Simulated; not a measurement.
# Puckered GeS bilayer (AB) in a perpendicular field, part 2 of 3

What dipole does a perpendicular field induce in the puckered GeS bilayer (AB), and does the gap follow? A positive field points along +c.

Plane-wave DFT, PBE-D3(BJ), built-in PAW.

So far. Step 2 (Relaxation): The lattice constant a goes from 4.470 to 4.295 Å.

## (3) Atoms held, field 0, start network

A sawtooth potential applies the field, turning back in the middle of the vacuum. With the dipole correction the typed value is the field outside the slab. The induced dipole is small, so the SCF threshold is tight.

The cell differs from the one that the last finished run ended in (c 46.780 → 25.968 Å).

Contents of input.yaml:

```yaml
crystal:
  lattice:
    - [4.2950404585, 0.0, 0.0]
    - [0.0, 3.6931384955, 0.0]
    - [0.0, 0.0, 25.9677828348]
  atoms:
    - { symbol: Ge, position: [0.0584105037, 0.0, 0.3465833051] }
    - { symbol: S, position: [0.4382972625, 0.5, 0.355405878] }
    - { symbol: S, position: [0.9409356392, 0.0, 0.4375033056] }
    - { symbol: Ge, position: [0.5623565946, 0.5, 0.4468918256] }
    - { symbol: Ge, position: [0.0623565946, 0.5, 0.5531081744] }
    - { symbol: S, position: [0.4409356392, 0.0, 0.5624966944] }
    - { symbol: S, position: [0.9382972625, 0.5, 0.644594122] }
    - { symbol: Ge, position: [0.5584105037, 0.0, 0.6534166949] }
kpoints:
  mp_grid: { grid: [10, 12, 1] }
  band_path:
    path:
      - [0, 0, 0]
      - [0.5, 0, 0]
      - [0.5, 0.5, 0]
      - [0, 0, 0]
      - [0, 0.5, 0]
      - [0.5, 0.5, 0]
    npoints: 16
hamiltonian:
  xc: pbe
  dispersion: d3bj
scf:
  occupations: { method: fermi_dirac, width: 0.02585 }
  convergence: { dr2_threshold: 1.0e-10 }
efield:
  axis: 3
  dipole_correction: true
  ramp_position: 0.97
  ramp_width: 0.06
  amplitude: 0
output:
  dos: { projected: true, e_range: [-6, 5] }
  write_potential: true
  write_density: true
  volumetric_format: npy
  elf: true
```

Run with:

```bash
> dft run input.yaml --threads 4 --pin off --max-ram 8192MiB --backend cpu --events-out ev --progress --plain --runs-dir out
```

Numbers of over 12 decimals in the logs are rounded to 6 here.

The log of the run:

```text
[...]
Crystal: 8 atoms, lattice volume = 411.906 Å³
Basis set: ecut = 420 eV, 8081 PW (Γ)
Bands: 48, of which v1, the nominal top of the filled ones, is band 40 counted from 1 (39 counted from 0)
Symmetry: 2 space group operations
k-points: 42 of 120 (time reversal used)
[...]
SCF iter   1: F=—  HF=-20792.322490 eV  |F-HF|=—  |Δ(HF+E_count)|=         —  Δρ=1.32e-3  dr2=2.14e-2  ethr=1.77e-3  p=0.000 e·Å  D=9.99e-14 V/Å  ΔV_dip=-0.00 eV  dr2_dipole=5.24e-9  V_vac-E_F(+/−)=4.24/4.24 eV  ⟨swp⟩=7.3  Hψ=8127  notcnv=0  defer=2
efield: sawtooth ramp at fractional position 0.9700 (set: `efield.ramp_position`, or a place that a band, a saddle search or an elastic batch's reference lends), width 0.0600; the density the first Hamiltonian is built on has a dipole p = 0.000 e·Å; the dipole correction subtracts the counter field D = 9.99e-14 V/Å, which shifts the + side's vacuum level by -0.00 eV against the − side's; the planar-averaged density in the ramp window peaks in size at 1.2e-5 e/Å³
[...]
SCF iter   2: F=—  HF=-20792.322971 eV  |F-HF|=—  |Δ(HF+E_count)|=   4.82e-4  Δρ=7.93e-4  dr2=2.26e-2  ethr=2.67e-5  p=-0.000 e·Å  D=-2.02e-5 V/Å  ΔV_dip=0.00 eV  dr2_dipole=3.88e-8  V_vac-E_F(+/−)=4.30/4.30 eV  ⟨swp⟩=3.3  Hψ=3566  notcnv=0  defer=125
[...]
SCF iter  11: F=-20792.321059 eV  HF=-20792.321059 eV  |F-HF|=5.09e-11  |Δ(HF+E_count)|=  4.18e-10  Δρ=8.23e-8  dr2=5.07e-11  ethr=1.00e-12  p=0.000 e·Å  D=1.21e-7 V/Å  ΔV_dip=-0.00 eV  dr2_dipole=5.34e-13  V_vac-E_F(+/−)=4.19/4.19 eV  ⟨swp⟩=8.8  Hψ=5817  notcnv=0
[...]
SCF 1 converged in 11 iterations: F = -20792.321059 eV  dr2 = 5.07e-11
[...]
NSCF: frozen V_eff on 81 k-points
efield: sawtooth ramp at fractional position 0.9700 (kept from the solve that this one continues, or follows in the run), width 0.0600; the density the first Hamiltonian is built on has a dipole p = 0.000 e·Å; the dipole correction subtracts the counter field D = 1.21e-7 V/Å, which shifts the + side's vacuum level by -0.00 eV against the − side's; the planar-averaged density in the ramp window peaks in size at 1.1e-5 e/Å³
WARN: The output density's exchange-correlation potential varies sharply where the density is thin. Do not read a vacuum level from v_tot or v_xc, or from such a field of the output density. On a cell that repeats whose density bears no net charge and no dipole along the vacuum's axis use v_es (v_loc + v_h of the components); under efield.dipole_correction with no amplitude use v_es + v_field, which holds any externa [...]
SCF converged after 11 iterations
Free energy (F): -20792.321059 eV
[...]
Internal energy: -20792.321059 eV  (E = F + TS)
E sigma→0 (E₀):  -20792.321059 eV
Fermi energy:    0.731190 eV
Dipole field:    D = -0.000001 V/Å  (p = -0.000001 e·Å, saw-weighted, corrected)
Work function:   Φ+ = 4.1892 eV   Φ− = 4.1892 eV
Levels:          The Fermi level and band energies are counted from a zero that moves with the ramp; work functions are not
[...]
--- Band table (eV; the first three rows and the last of 42) ---
  k-point 0: bands = [... 36 lower, -1.6155, -1.5422, -0.3635, 0.0165, 1.4412, 2.6382, 2.8277, 2.8472, ... 4 higher]
  k-point 1: bands = [... 36 lower, -1.5865, -1.3784, -0.3668, -0.0260, 1.4899, 2.6814, 3.0925, 3.1327, ... 4 higher]
  k-point 2: bands = [... 36 lower, -1.3540, -1.1967, -0.4108, -0.1968, 1.6425, 2.6226, 2.9819, 3.0558, ... 4 higher]
  k-point 41: bands = [... 36 lower, -1.4376, -1.4376, -1.4105, -1.4105, 3.2939, 3.2939, 3.4414, 3.4414, ... 4 higher]
```

It took 25 s on 4 threads of AMD EPYC 9R14 (Zen 4), shared host; peak memory 1.5 GiB; 96 s of CPU time.

Numbers from this step:

```yaml
gap_on_the_k_mesh: 1.425 eV
dipole_along_the_normal: -1.28e-6 e·Å
gap_along_the_path: 1.425 eV
smallest_direct_gap_along_the_path: 1.425 eV
ionisation_energy_upper_face: 4.904 eV
electron_affinity_upper_face: 3.479 eV
gap_the_smaller_of_path_and_mesh: 1.425 eV
```

Running mean over a fixed 2.7 Å (it still follows the layers) of the planar mean; the ramp of the sawtooth is left out. Table of electron's electrostatic potential energy less the Fermi level by z:

z (Å), electron's electrostatic potential energy less the Fermi level (eV) and a bar from the least value:
```
      3.5       4.19 ##############################
      4.0       4.19 ##############################
      4.5       4.19 ##############################
      5.0       4.19 ##############################
      5.5       4.18 ##############################
      6.0       4.15 ##############################
      6.5       4.01 #############################
      7.0       3.39 ############################
      7.5       1.56 ######################
      8.0      -1.03 ##############
      8.5      -2.92 ########
      9.0      -3.59 ######
      9.5      -4.29 ####
     10.0      -5.34 
     10.5      -5.47 
     11.0      -4.54 ###
     11.5      -3.79 #####
     12.0      -3.43 ######
     12.5      -2.67 #########
     13.0      -2.28 ##########
     13.5      -2.72 #########
     14.0      -3.46 ######
     14.5      -3.81 #####
     15.0      -4.61 ###
     15.5      -5.49 
     16.0      -5.30 #
     16.5      -4.22 ####
     17.0      -3.57 ######
     17.5      -2.84 ########
     18.0      -0.87 ##############
     18.5       1.71 ######################
     19.0       3.46 ############################
     19.5       4.02 #############################
     20.0       4.15 ##############################
     20.5       4.18 ##############################
     21.0       4.19 ##############################
     21.5       4.19 ##############################
     22.0       4.19 ##############################
     22.5       4.19 ##############################
```

The density of states has structure finer than the step of the table below, so its rows give means over 0.2 eV, whole bins alone (the curve runs from -6 to 2.05 eV). Peaks (eV: height): -4.59: 8.35, -4.21: 8.61, -3.16: 7.96, -2.91: 7.83, -1.97: 7.17, -1.73: 10.1, -1.34: 7.44.

Density of states against energy, zero at the Fermi level of the run, which the smearing sets inside the gap; means over each step:

```csv
energy (eV),density of states (states/eV a cell)
-5.8,0.357
-5.6,1.51
-5.4,3.42
-5.2,4.42
-5.0,3.46
-4.8,3.88
-4.6,6.13
-4.4,5.79
-4.2,6.67
-4.0,5.57
-3.8,4.87
-3.6,4.72
-3.4,5.86
-3.2,6.68
-3.0,6.12
-2.8,6.77
-2.6,4.72
-2.4,2.24
-2.2,2.93
-2.0,5.84
-1.8,7.35
-1.6,6.19
-1.4,5.90
-1.2,4.93
-1.0,3.13
-0.8,1.08
-0.6,0
-0.4,0
-0.2,0
0.0,0
0.2,0
0.4,0
0.6,0
0.8,0.657
1.0,2.06
1.2,4.41
1.4,4.42
1.6,4.83
1.8,4.80
```

Projected DOS per atom over height of the atomic layer and energy from the Fermi level. Layers: GeS GeS GeS GeS from below.

Values in states/eV, 22 rows by 4 columns, each cell a mean:
```
0.58 0.52 0.52 0.58
0.50 0.62 0.62 0.50
0.42 0.48 0.48 0.42
0.09 0.08 0.08 0.09
0.00 0.00 0.00 0.00
0.00 0.00 0.00 0.00
0.00 0.00 0.00 0.00
0.04 0.04 0.04 0.04
0.46 0.39 0.39 0.46
0.69 0.72 0.72 0.69
0.90 0.78 0.78 0.90
0.51 0.50 0.50 0.51
0.45 0.44 0.44 0.45
0.84 0.75 0.75 0.84
0.79 0.79 0.79 0.79
0.61 0.58 0.58 0.61
0.71 0.67 0.67 0.71
0.75 0.75 0.75 0.75
0.57 0.65 0.65 0.57
0.46 0.52 0.52 0.46
0.30 0.40 0.40 0.30
0.06 0.07 0.07 0.06
```
Columns: height of the atomic layer (Å) from 9.11 to 16.9 (not evenly spaced); rows upwards: energy from the Fermi level (eV) from -5.96 to 2.05.

The electronic bands at the labelled points (eV, zero at the Fermi level of the run, which the smearing sets inside the gap):

```csv
point,band 37,band 38,band 39,band 40,band 41,band 42,band 43,band 44
Γ,-2.35,-2.27,-1.09,-0.71,0.71,1.91,2.10,2.12
halfway,-1.79,-1.45,-1.20,-1.13,1.25,1.33,1.91,2.16
X,-1.29,-1.29,-1.04,-1.04,1.30,1.30,1.64,1.64
halfway,-2.10,-2.10,-1.55,-1.55,2.04,2.04,2.96,2.96
S,-2.17,-2.17,-2.14,-2.14,2.56,2.56,2.71,2.71
halfway,-2.11,-1.88,-1.37,-1.15,1.30,1.64,2.21,2.24
Γ,-2.35,-2.27,-1.09,-0.71,0.71,1.91,2.10,2.12
halfway,-1.85,-1.74,-1.26,-1.25,1.16,1.36,1.53,2.25
Y,-2.04,-1.77,-1.76,-1.60,1.09,1.12,1.21,1.26
halfway,-2.20,-2.18,-1.86,-1.84,1.64,1.80,2.28,2.31
S,-2.17,-2.17,-2.14,-2.14,2.56,2.56,2.71,2.71
```

ELF in the ca plane at fractional y = 0.000, with atoms of Ge and S within 0.2 Å of it. It is the smooth field of the valence electrons, not physical close to the nuclei.

Ten even steps from '0' (0.00) to '9' (0.91), each cell a mean:
```
00000000000000147998642347960289610000000001
00000000000000014799865446875688400001100112
00000000000000001245654213688875101356532122
00000000000000000000110001356641004899975321
00000000000000000000000000012210027998897420
00000000000000000000000000000000038971388531
00000000000000000000111110000000027961388544
00000000000000000123332211123320015788886334
00000000000000002466432222478874101478863101
00000000000000025887400135899998300134421000
00000000000000147997400136984699600001100000
```
Columns run along c (16.0 Å, from fractional 0.04 to 0.66 of the cell), rows up along a (4.3 Å). Atoms in or near the plane, at fractional coordinates: Ge at (0.35, 0.06), S at (0.44, 0.94), S at (0.56, 0.44), Ge at (0.65, 0.56).

Valence density in the ca plane at fractional y = 0.000, with atoms of Ge and S within 0.2 Å of it. It is the smooth field of the valence electrons, not physical close to the nuclei.

Ten steps, logarithmic in the rise over the least value, from '0' (0 e/Å³) to '9' (35 e/Å³), each cell a mean:
```
00000000000000000001245311221222000000000000
00000000000000000000111111222221000000000000
00000000000000000000000000122210000000000012
00000000000000000000000000011100000112211125
00000000000000000000000000000000000223321149
00000000000000000000000000000000001221232136
00000000000000000000000000000000001222222112
00000000000000000000011100000000000122221001
00000000000000000000134210011110000011110000
00000000000000000001379621122221000000000000
00000000000000000001489621232221000000000000
```
Columns run along c (16.0 Å, from fractional 0.04 to 0.66 of the cell), rows up along a (4.3 Å). Atoms in or near the plane, at fractional coordinates: Ge at (0.35, 0.06), S at (0.44, 0.94), S at (0.56, 0.44), Ge at (0.65, 0.56).

Electrostatic potential energy in the ca plane at fractional y = 0.000, with atoms of Ge and S within 0.2 Å of it. With pseudopotentials it is smooth inside the atoms' cores, unlike the true potential.

Values in eV, 6 rows by 16 columns, each cell a mean:
```
  5   5   5   5   5   5   4 -11 -18 -12 -33  -8   4   4   4   2
  5   5   5   5   5   5   5   3   2   1 -11   1   4   1   1 -13
  5   5   5   5   5   5   5   4   4   4   3   4   1 -26 -13 -27
  5   5   5   5   5   5   4   2   1   3   3   4  -1 -32 -18 -13
  5   5   5   5   5   5   3 -12 -18   1   0   4   3 -10  -2   2
  5   5   5   5   5   5   3 -25 -33  -9 -29  -3   4   3   4   4
```
Columns run along c (16.0 Å, from fractional 0.04 to 0.66 of the cell; values clipped at the 3rd and 97th percentile), rows up along a (4.3 Å). Atoms in or near the plane, at fractional coordinates: Ge at (0.35, 0.06), S at (0.44, 0.94), S at (0.56, 0.44), Ge at (0.65, 0.56).

The gap is 1.42 eV, with the valence edge 4.90 eV and the conduction edge 3.48 eV under the upper vacuum level.

## (4) Atoms held, field 0.05 V/Å

input.yaml: that of step 3 with these lines changed.

```diff
@@ -36,5 +36,4 @@
   ramp_width: 0.06
-  amplitude: 0
+  amplitude: 0.05
 output:
-  dos: { projected: true, e_range: [-6, 5] }
   write_potential: true
@@ -42,2 +41 @@
   volumetric_format: npy
-  elf: true
```

The log of the run:

```text
[...]
Crystal: 8 atoms, lattice volume = 411.906 Å³
Basis set: ecut = 420 eV, 8081 PW (Γ)
Bands: 48, of which v1, the nominal top of the filled ones, is band 40 counted from 1 (39 counted from 0)
Symmetry: 2 space group operations
k-points: 42 of 120 (time reversal used)
[...]
k-point 0: bands = [... 36 lower, -1.6147, -1.5416, -0.3641, 0.0169, 1.4406, 2.6379, 2.8210, 2.8536, ... 4 higher]
  k-point 1: bands = [... 36 lower, -1.5874, -1.3777, -0.3674, -0.0255, 1.4893, 2.6812, 3.0887, 3.1360, ... 4 higher]
  k-point 2: bands = [... 36 lower, -1.3551, -1.1958, -0.4117, -0.1961, 1.6419, 2.6223, 2.9806, 3.0568, ... 4 higher]
  k-point 41: bands = [... 36 lower, -1.4523, -1.4232, -1.4226, -1.3985, 3.2846, 3.3030, 3.4233, 3.4591, ... 4 higher]
[key lines of the parts left out:]
SCF converged after 15 iterations
Free energy (F): -20792.322129 eV
Fermi energy:    0.731214 eV
Dipole field:    D = 0.018799 V/Å  (p = 0.042792 e·Å, saw-weighted, corrected)
```

It took 28 s on 4 threads; peak memory 1.3 GiB.

The dipole is 0.0428 e·Å, and the gap 1.424 eV.

## (5) Single point, field -0.05 V/Å

input.yaml: that of step 4 with these lines changed.

```diff
@@ -36,3 +36,3 @@
   ramp_width: 0.06
-  amplitude: 0.05
+  amplitude: -0.05
 output:
```

The log of the run:

```text
[...]
Crystal: 8 atoms, lattice volume = 411.906 Å³
Basis set: ecut = 420 eV, 8081 PW (Γ)
Bands: 48, of which v1, the nominal top of the filled ones, is band 40 counted from 1 (39 counted from 0)
Symmetry: 2 space group operations
k-points: 42 of 120 (time reversal used)
[...]
k-point 0: bands = [... 36 lower, -1.6147, -1.5416, -0.3641, 0.0169, 1.4406, 2.6380, 2.8210, 2.8536, ... 4 higher]
  k-point 1: bands = [... 36 lower, -1.5874, -1.3777, -0.3674, -0.0255, 1.4893, 2.6812, 3.0887, 3.1360, ... 4 higher]
  k-point 2: bands = [... 36 lower, -1.3551, -1.1958, -0.4117, -0.1961, 1.6419, 2.6223, 2.9806, 3.0568, ... 4 higher]
  k-point 41: bands = [... 36 lower, -1.4523, -1.4232, -1.4226, -1.3985, 3.2846, 3.3030, 3.4233, 3.4591, ... 4 higher]
[key lines of the parts left out:]
SCF converged after 15 iterations
Free energy (F): -20792.322129 eV
Fermi energy:    0.731215 eV
Dipole field:    D = -0.018798 V/Å  (p = -0.042791 e·Å, saw-weighted, corrected)
```

Wall time 28 s (4 threads); peak memory 1.3 GiB.

The dipole is -0.0428 e·Å, and the gap 1.424 eV.

## (6) Single point, field 0.1 V/Å

input.yaml: that of step 5 with these lines changed.

```diff
@@ -34,5 +34,5 @@
   dipole_correction: true
-  ramp_position: 0.97
-  ramp_width: 0.06
-  amplitude: -0.05
+  ramp_position: 0.9576
+  ramp_width: 0.0847
+  amplitude: 0.1
 output:
```

The log of the run:

```text
[...]
Crystal: 8 atoms, lattice volume = 411.906 Å³
Basis set: ecut = 420 eV, 8081 PW (Γ)
Bands: 48, of which v1, the nominal top of the filled ones, is band 40 counted from 1 (39 counted from 0)
Symmetry: 2 space group operations
k-points: 42 of 120 (time reversal used)
[...]
k-point 0: bands = [... 36 lower, -1.6122, -1.5398, -0.3658, 0.0181, 1.4389, 2.6373, 2.8089, 2.8646, ... 4 higher]
  k-point 1: bands = [... 36 lower, -1.5900, -1.3756, -0.3693, -0.0242, 1.4876, 2.6805, 3.0796, 3.1437, ... 4 higher]
  k-point 2: bands = [... 36 lower, -1.3583, -1.1931, -0.4143, -0.1939, 1.6403, 2.6214, 2.9770, 3.0598, ... 4 higher]
  k-point 41: bands = [... 36 lower, -1.4671, -1.4349, -1.4088, -1.3867, 3.2750, 3.3118, 3.4050, 3.4766, ... 4 higher]
[key lines of the parts left out:]
SCF converged after 14 iterations
Free energy (F): -20792.325339 eV
Fermi energy:    0.731365 eV
Dipole field:    D = 0.037600 V/Å  (p = 0.085589 e·Å, saw-weighted, corrected)
```

It took 28 s on 4 threads; peak memory 1.3 GiB; 1.8 min of CPU time.

The dipole is 0.0856 e·Å, and the gap 1.421 eV.

## (7) Single point, field -0.1 V/Å

input.yaml: that of step 6 with these lines changed.

```diff
@@ -36,3 +36,3 @@
   ramp_width: 0.0847
-  amplitude: 0.1
+  amplitude: -0.1
 output:
```

The log of the run:

```text
[...]
Crystal: 8 atoms, lattice volume = 411.906 Å³
Basis set: ecut = 420 eV, 8081 PW (Γ)
Bands: 48, of which v1, the nominal top of the filled ones, is band 40 counted from 1 (39 counted from 0)
Symmetry: 2 space group operations
k-points: 42 of 120 (time reversal used)
[...]
k-point 0: bands = [... 36 lower, -1.6123, -1.5400, -0.3660, 0.0179, 1.4387, 2.6371, 2.8087, 2.8645, ... 4 higher]
  k-point 1: bands = [... 36 lower, -1.5901, -1.3758, -0.3694, -0.0243, 1.4875, 2.6803, 3.0795, 3.1436, ... 4 higher]
  k-point 2: bands = [... 36 lower, -1.3585, -1.1932, -0.4145, -0.1940, 1.6401, 2.6212, 2.9768, 3.0596, ... 4 higher]
  k-point 41: bands = [... 36 lower, -1.4673, -1.4350, -1.4090, -1.3869, 3.2748, 3.3116, 3.4048, 3.4764, ... 4 higher]
[key lines of the parts left out:]
SCF converged after 14 iterations
Free energy (F): -20792.325339 eV
Fermi energy:    0.731203 eV
Dipole field:    D = -0.037600 V/Å  (p = -0.085590 e·Å, saw-weighted, corrected)
```

It took 27 s on 4 threads; peak memory 1.3 GiB; 1.8 min of CPU time.

The dipole is -0.0856 e·Å, and the gap 1.421 eV.

## (8) Atoms held, field 0.2 V/Å

input.yaml: that of step 7 with these lines changed.

```diff
@@ -36,3 +36,3 @@
   ramp_width: 0.0847
-  amplitude: -0.1
+  amplitude: 0.2
 output:
```

The log of the run:

```text
[...]
Crystal: 8 atoms, lattice volume = 411.906 Å³
Basis set: ecut = 420 eV, 8081 PW (Γ)
Bands: 48, of which v1, the nominal top of the filled ones, is band 40 counted from 1 (39 counted from 0)
Symmetry: 2 space group operations
k-points: 42 of 120 (time reversal used)
[...]
k-point 0: bands = [... 36 lower, -1.6030, -1.5331, -0.3728, 0.0226, 1.4316, 2.6341, 2.7812, 2.8876, ... 4 higher]
  k-point 1: bands = [... 36 lower, -1.5998, -1.3679, -0.3767, -0.0191, 1.4805, 2.6770, 3.0549, 3.1623, ... 4 higher]
  k-point 2: bands = [... 36 lower, -1.3705, -1.1835, -0.4246, -0.1858, 1.6335, 2.6176, 2.9641, 3.0689, ... 4 higher]
  k-point 41: bands = [... 36 lower, -1.4974, -1.4600, -1.3809, -1.3638, 3.2549, 3.3285, 3.3673, 3.5104, ... 4 higher]
[key lines of the parts left out:]
SCF converged after 13 iterations
Free energy (F): -20792.338178 eV
Fermi energy:    0.731601 eV
Dipole field:    D = 0.075212 V/Å  (p = 0.171208 e·Å, saw-weighted, corrected)
```

Wall time 27 s (4 threads); peak memory 1.3 GiB; 1.8 min of CPU time.

The dipole is 0.171 e·Å, and the gap 1.409 eV.

## (9) Atoms held, field -0.2 V/Å

input.yaml: that of step 8 with these lines changed.

```diff
@@ -36,3 +36,3 @@
   ramp_width: 0.0847
-  amplitude: 0.2
+  amplitude: -0.2
 output:
```

The log of the run:

```text
[...]
Crystal: 8 atoms, lattice volume = 411.906 Å³
Basis set: ecut = 420 eV, 8081 PW (Γ)
Bands: 48, of which v1, the nominal top of the filled ones, is band 40 counted from 1 (39 counted from 0)
Symmetry: 2 space group operations
k-points: 42 of 120 (time reversal used)
[...]
k-point 0: bands = [... 36 lower, -1.6033, -1.5334, -0.3731, 0.0223, 1.4313, 2.6337, 2.7808, 2.8873, ... 4 higher]
  k-point 1: bands = [... 36 lower, -1.6001, -1.3683, -0.3770, -0.0194, 1.4802, 2.6767, 3.0546, 3.1620, ... 4 higher]
  k-point 2: bands = [... 36 lower, -1.3708, -1.1838, -0.4249, -0.1861, 1.6332, 2.6172, 2.9638, 3.0686, ... 4 higher]
  k-point 41: bands = [... 36 lower, -1.4977, -1.4604, -1.3812, -1.3642, 3.2546, 3.3281, 3.3669, 3.5101, ... 4 higher]
[key lines of the parts left out:]
SCF converged after 13 iterations
Free energy (F): -20792.338178 eV
Fermi energy:    0.731276 eV
Dipole field:    D = -0.075212 V/Å  (p = -0.171208 e·Å, saw-weighted, corrected)
```

Run time: 28 s. Hardware: 4 threads; peak memory 1.3 GiB; 1.8 min of CPU time.

The dipole is -0.171 e·Å, and the gap 1.409 eV.

[end of part 2 of 3]

[Logs are printed without paths, hosts, clocks, repeated set-up lines and the standing remarks that a program may print on its own settings, such as how far it seeks lower states.]

[Hosts, paths, dates, database ids (printed as entryN), source tags and the programs' standing remarks are cut or masked in the printed files.]

[Maps of the electrostatic potential energy from the program leave out the sawtooth potential of an applied field or a dipole correction, so their vacuum need not be flat; planar profiles and work functions include it.]
